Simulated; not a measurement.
# K: optical spectrum from first principles

What colour and refractive index does K have at this level of theory? The cell comes from an older database entry, whose edges can differ from later determinations, mostly by under a per cent.

Main program and level: unnamed code; DFT, PBE, plane-wave PAW, default files, scalar-relativistic, independent-particle optical response without local fields.

The database entry behind the starting cell lists a temperature near 5 K, so it need not match the best structure at ambient conditions.

### Step 1. Starting point

Symmetry: Im-3m, No. 229, cubic system. Conventional cell: a = 5.225 Å, b = 5.225 Å, c = 5.225 Å, α = 90.00°, β = 90.00°, γ = 90.00°. K has 8 K at 4.52 Å nearest.

Structure file:

```cif
data_structure
_symmetry_space_group_name_H-M 'Im-3m'
_symmetry_Int_Tables_number 229
_cell_length_a 5.2250
_cell_length_b 5.2250
_cell_length_c 5.2250
_cell_angle_alpha 90.000
_cell_angle_beta 90.000
_cell_angle_gamma 90.000
_cell_volume 142.65
loop_
_atom_site_label
_atom_site_type_symbol
_atom_site_symmetry_multiplicity
_atom_site_Wyckoff_symbol
_atom_site_fract_x
_atom_site_fract_y
_atom_site_fract_z
_atom_site_occupancy
K1 K 2 a 0.00000 0.00000 0.00000 1
```

### Step 2. Ground state and bands

First the ground state: is it a metal or has it a gap?

This step: DFT, PBE, plane-wave PAW, default files, scalar-relativistic, ground state.

The input, input.yaml:

```yaml
crystal:
  lattice:
    - [-2.6125, 2.6125, 2.6125]
    - [2.6125, -2.6125, 2.6125]
    - [2.6125, 2.6125, -2.6125]
  atoms:
    - { symbol: K, position: [0.0, 0.0, 0.0] }
kpoints:
  mp_grid: { grid: [6, 6, 6] }
  band_path:
    path:
      - [[0.0, 0.0, 0.0], [0.5, -0.5, 0.5], [0.0, 0.0, 0.5], [0.0, 0.0, 0.0], [0.25, 0.25, 0.25], [0.5, -0.5, 0.5]]
      - [[0.25, 0.25, 0.25], [0.0, 0.0, 0.5]]
    npoints: 10
scf:
  occupations: { method: fermi_dirac, width: 0.05 }
  n_extra_bands: 6
hamiltonian:
  xc: pbe
  pseudopotentials: { kind: paw }
output:
  forces: true
  stress: true
  populations: true
  write_bands: true
  write_density: true
  write_potential: true
  elf: true
  volumetric_format: npy
```

The run is started by

```sh
> dft run input.yaml --threads 4 --pin off --max-ram 8192MiB --backend cpu --events-out ev --progress --plain --runs-dir out
```

Numbers of over 12 decimals in the logs are rounded to 6 here.

Output:

```text
scf.n_extra_bands = 6 over 5 filled bands (N_el = 9.0): the run solves 11 bands
Engine: dft, x86_64-unknown-linux-gnu
Pseudopotentials: kind: paw
Pseudopotential: K, paw, valence charge 9, recommended cutoff 420 eV (normal), K.paw
Functional definition: PBE
  parameter kappa = 0.804
  parameter beta = 0.066725
  exchange = pbe_x(kappa = kappa, mu = beta*pi^2/3)
  correlation = pbe_c(beta = beta)
Crystal: 1 atoms, lattice volume = 71.323 Å³
Basis set: ecut = 420 eV, 1433 PW (Γ), exchange–correlation on 64×64×64 points (8 copies of the dense FFT grid, shifted against one another)
Bands: 11, of which v1, the nominal top of the filled ones, is band 5 counted from 1 (4 counted from 0)
Symmetry: 48 space group operations
Space group: Im-3m (ITA 229), of the structure as read, at distance tolerance 4.1e-5 Å
k-points: 16 of 216
Non-local potential: K, projectors of the file, l = 0: 3, l = 1: 2, l = 2: 2
PAW form: soft (Blöchl's): semilocal exchange-correlation on the pseudo side does not see the compensation charge
PAW one-centre angular grid: K, 110 points (default); XC on 64 Gauss nodes
Initial density: superposition of atomic densities (neutral atoms: chi_scale 0, normalization atom), corrected by the library's trained network
Initial wavefunctions: pseudopotential atomic-orbital guess
Functional: x = pbe(κ = 0.804, μ = 0.219515), c = pbe(β = 0.066725)
SCF iter   1: F=—  HF=-1537.771126 eV  |F-HF|=—  |Δ(HF+E_count)|=         —  Δρ=2.97e-4  dr2=3.51e-5  ethr=1.77e-3  ⟨swp⟩=6.0  Hψ=1244  notcnv=0  defer=1
preconditioner: auto → none  [insulator: Δε(μ)=0.281 eV  Ē_g=5.130 eV  σ=0.050 eV  W_gap=0.56  n_scr=12 (ndim 8)  ℏωp=4.4 eV  f_vac=0.000  D(μ)=2.20/eV (n_scr^D=12)  ε∞_Penn≈1.7]
SCF iter   2: F=—  HF=-1537.771109 eV  |F-HF|=—  |Δ(HF+E_count)|=   1.70e-5  Δρ=2.23e-4  dr2=3.47e-5  ethr=3.90e-7  ⟨swp⟩=2.2  Hψ=384  notcnv=0  defer=2
SCF iter   3: F=—  HF=-1537.771158 eV  |F-HF|=—  |Δ(HF+E_count)|=   4.89e-5  Δρ=6.77e-5  dr2=1.83e-6  ethr=3.86e-7  ⟨swp⟩=2.0  Hψ=227  notcnv=0  defer=2
SCF iter   4: F=—  HF=-1537.771166 eV  |F-HF|=—  |Δ(HF+E_count)|=   7.75e-6  Δρ=5.52e-5  dr2=2.12e-6  ethr=2.03e-8  ⟨swp⟩=2.0  Hψ=214  notcnv=0  defer=2
SCF iter   5: F=—  HF=-1537.771165 eV  |F-HF|=—  |Δ(HF+E_count)|=   9.57e-7  Δρ=1.66e-5  dr2=2.06e-7  ethr=2.03e-8  ⟨swp⟩=2.6  Hψ=223  notcnv=0  defer=2
SCF iter   6: F=-1537.771165 eV  HF=-1537.771165 eV  |F-HF|=4.39e-9  |Δ(HF+E_count)|=   1.02e-7  Δρ=2.64e-6  dr2=5.01e-9  ethr=1.11e-9  ⟨swp⟩=9.4  Hψ=1036  notcnv=0
SCF 1 converged in 6 iterations: F = -1537.771165 eV  dr2 = 5.01e-9
  greatest PAW one-centre occupation: 0.988 electrons in one spin orbital (limit 2), on the K atom at site 0 (counted from 0), in its partial waves of l = 0
NSCF: frozen V_eff on 62 k-points
SCF converged after 6 iterations
Free energy (F): -1537.771165 eV
Harris-Foulkes:  -1537.771165 eV  (|F-HF|=4.39e-9)
Internal energy: -1537.755740 eV  (E = F + TS)
E sigma→0 (E₀):  -1537.763452 eV
Entropy (-TS):   -0.015425 eV (-15.425 meV/atom)
Fermi energy:    1.908259 eV
--- Per-component energies (eV) ---
  E_band       = -141.557515
  E_kinetic    = 252.328985
  E_local      = -747.523595  (includes V_loc(G=0)·N_el)
  E_nonlocal   = 12.946897
  E_hartree    = 266.357199
  E_xc         = -133.819667
  E_vxc        = -163.121542  (∫ρ·V_xc dr)
  E_paw        = -781.854416  (= ΣΔE_a)
  E_vpaw       = -28.904680  (= ΣTr[D̂ρ^β])
  E_aug_tail   = -0.000003  (compensation charges beyond the density's cutoff)
  E_ewald      = -406.191138
  E_smearing   = -0.015425  (= −TS)
  E_closure    = -0.000000  (closes the sum)
  Σ components = -1537.771165   (vs F -1537.771165, Δ=0.00e0)
--- Forces (eV/Å), atoms counted from 1 ---
  atom   1  K     -0.00000000     0.00000000     0.00000000
  max |Σ_I F_I| component: 2.67e-32 eV/Å
--- Stress (GPa, compression-positive) ---
        0.157084       0.000000      -0.000000
        0.000000       0.157084      -0.000000
        0.000000      -0.000000       0.157084
  P = ⅓ Tr σ = 0.1571 GPa (1.571 kbar)
--- Band table (eV; the first three rows and the last of 16) ---
  k-point 0: bands = [... 1 lower, -13.6695, -13.6695, -13.6695, -0.3120, 6.2016, 6.2016, 6.2016, 7.1180, ... 2 higher]
  k-point 1: bands = [... 1 lower, -13.6886, -13.6758, -13.6695, 0.0381, 5.5718, 5.8206, 6.4822, 6.8730, ... 2 higher]
  k-point 2: bands = [... 1 lower, -13.7263, -13.6885, -13.6694, 1.0229, 4.0605, 5.2761, 6.9687, 7.1843, ... 2 higher]
  k-point 15: bands = [... 1 lower, -13.7238, -13.7238, -13.7238, 3.5449, 3.5449, 5.4430, 5.4430, 5.4430, ... 2 higher]
--- Löwdin populations: 1 site ---
  site symbol       q [e]
     0      K      8.9650
  spilling = 0.003890 (of n_electrons = 9.000000)
```

Wall time 0.34 s (4 threads of Intel Xeon 6975P-C (Granite Rapids), shared host); peak memory 0.42 GiB.

In the SCF lines HF is the Harris–Foulkes energy and dr2 the Hartree energy of the density residual, in eV; the loop may stop once dr2 is under the threshold and the program's other checks hold. Hψ counts applications of the Hamiltonian.

Numbers from this step:

| Item | Value |
| --- | --- |
| free energy | -1537.7712 eV |
| Fermi energy | 1.908 eV |
| electrons | 9 |
| symmetry operations | 48 |
| pressure | 0.1571 GPa |
| volume | 71.32 Å³ |
| gap on the path | 0 eV |

There are states at the Fermi level within the smearing, so the occupations stay smeared and the carriers get a Drude term. The cell is left with a pressure of 0.2 GPa, as it stands unrelaxed at this level.

The electronic bands at the labelled points (eV, zero at the Fermi level; # counts the bands kept):

```
    point     #1    #2    #3    #4
        Γ  -2.22  4.29  4.29  4.29
  halfway  -0.73  2.85  3.54  3.54
        H   1.64  1.64  3.54  3.54
  halfway   1.02  1.15  3.23  3.35
        N   0.42  0.68  3.15  4.90
  halfway  -1.45  2.94  3.62  4.92
        Γ  -2.22  4.29  4.29  4.29
  halfway  -1.08  2.85  2.85  4.91
        P   1.46  1.46  1.46  3.15
  halfway   1.24  1.24  1.84  4.82
        H   1.64  1.64  3.54  3.54
jump to P   1.46  1.46  1.46  3.15
  halfway   0.81  0.87  2.42  4.25
        N   0.42  0.68  3.15  4.90
```

The electronic bands as a text plot (rows in eV, shown from -2.2 to 6.2 only):

```
    6.0 |         **  **     **                        ***     **
    5.7 |   **   *  **     *****             ******   *   *******
    5.3 |***  ***              *********  ***      ***
    5.0 | *  ***         **  *********  ****        **         **
    4.6 |  **   *       *   *     **    **  *         *       *
    4.3 |***           *   *        ****     *     *   *
    3.9 |  **    *    *           **    *     *   *     *    *
    3.6 |    ************ *      *       *               ** *
    3.2 |    *        *********** *       *    ***       * *    *
    2.9 |     **                 *         *            *      *
    2.5 |       *                           *          *      *
    2.2 |        *              *            *        *     **
    1.8 |         **                          **    **
    1.5 |          ******      *                ****  ******
    1.1 |         *     **    *                *  ****      **
    0.8 |                 ****                                ***
    0.4 |        *         ***                *                **
    0.1 |                     *              *
   -0.3 |       *              *
   -0.6 |     **                *           *
   -1.0 |                                  *
   -1.3 |    *                   *        *
   -1.7 |   *                     *      *
   -2.0 |***                       ******
         Γ           H       N        Γ         P        H|P    N
```

Valence density in the ac plane of the conventional cell at fractional y = 0.000, with atoms of K within 0.2 Å of it. It is the smooth field of the valence electrons, not physical close to the nuclei.

Values in e/Å³, 14 rows by 14 columns, each cell a mean:
```
3.9 2.7 0.8 0.1 0.0 0.0 0.0 0.0 0.0 0.0 0.1 0.4 1.8 3.6
2.1 1.2 0.4 0.1 0.0 0.0 0.0 0.0 0.0 0.0 0.0 0.2 0.8 1.8
0.5 0.3 0.1 0.0 0.0 0.0 0.0 0.0 0.0 0.0 0.0 0.1 0.2 0.4
0.1 0.1 0.0 0.0 0.0 0.0 0.0 0.0 0.0 0.0 0.0 0.0 0.0 0.1
0.0 0.0 0.0 0.0 0.0 0.0 0.0 0.0 0.0 0.0 0.0 0.0 0.0 0.0
0.0 0.0 0.0 0.0 0.0 0.0 0.0 0.0 0.0 0.0 0.0 0.0 0.0 0.0
0.0 0.0 0.0 0.0 0.0 0.0 0.0 0.0 0.0 0.0 0.0 0.0 0.0 0.0
0.0 0.0 0.0 0.0 0.0 0.0 0.0 0.0 0.0 0.0 0.0 0.0 0.0 0.0
0.0 0.0 0.0 0.0 0.0 0.0 0.0 0.0 0.0 0.0 0.0 0.0 0.0 0.0
0.0 0.0 0.0 0.0 0.0 0.0 0.0 0.0 0.0 0.0 0.0 0.0 0.0 0.0
0.2 0.1 0.0 0.0 0.0 0.0 0.0 0.0 0.0 0.0 0.0 0.0 0.1 0.1
1.0 0.6 0.2 0.0 0.0 0.0 0.0 0.0 0.0 0.0 0.0 0.1 0.4 0.8
3.1 1.9 0.6 0.1 0.0 0.0 0.0 0.0 0.0 0.0 0.1 0.3 1.2 2.7
4.1 3.1 1.0 0.2 0.0 0.0 0.0 0.0 0.0 0.0 0.1 0.5 2.1 3.9
```

ELF in the ac plane of the conventional cell at fractional y = 0.000, with atoms of K within 0.2 Å of it. It is the smooth field of the valence electrons, not physical close to the nuclei.

Ten even steps from '_' (0.05) to '@' (0.86), each cell a mean:
```
%%@@%%--__..--==::__..**@@@@
@@@@**..__..==++--____--%%@@
##++::____::++++==..____--**
..______::==++++++--______..
______::==++++++++==--..____
::::--==++++++++++++++==--::
====++++++++++++++++++++++==
--====++++++++++++++++++==--
__..::--++++++++++++==::....
______..--++++++++==::______
--::____..--++++==::____..--
@@##--____::==++--____::**%%
@@@@##::__..====::____++@@@@
##@@@@--____--==::__..##@@%%
```

(Part 1 of 2 ends here.)

[Logs are printed without paths, hosts, clocks, repeated set-up lines and the standing remarks that a program may print on its own settings, such as how far it seeks lower states.]

[Hosts, paths, dates, database ids (printed as entryN), source tags and the programs' standing remarks are cut or masked in the printed files.]
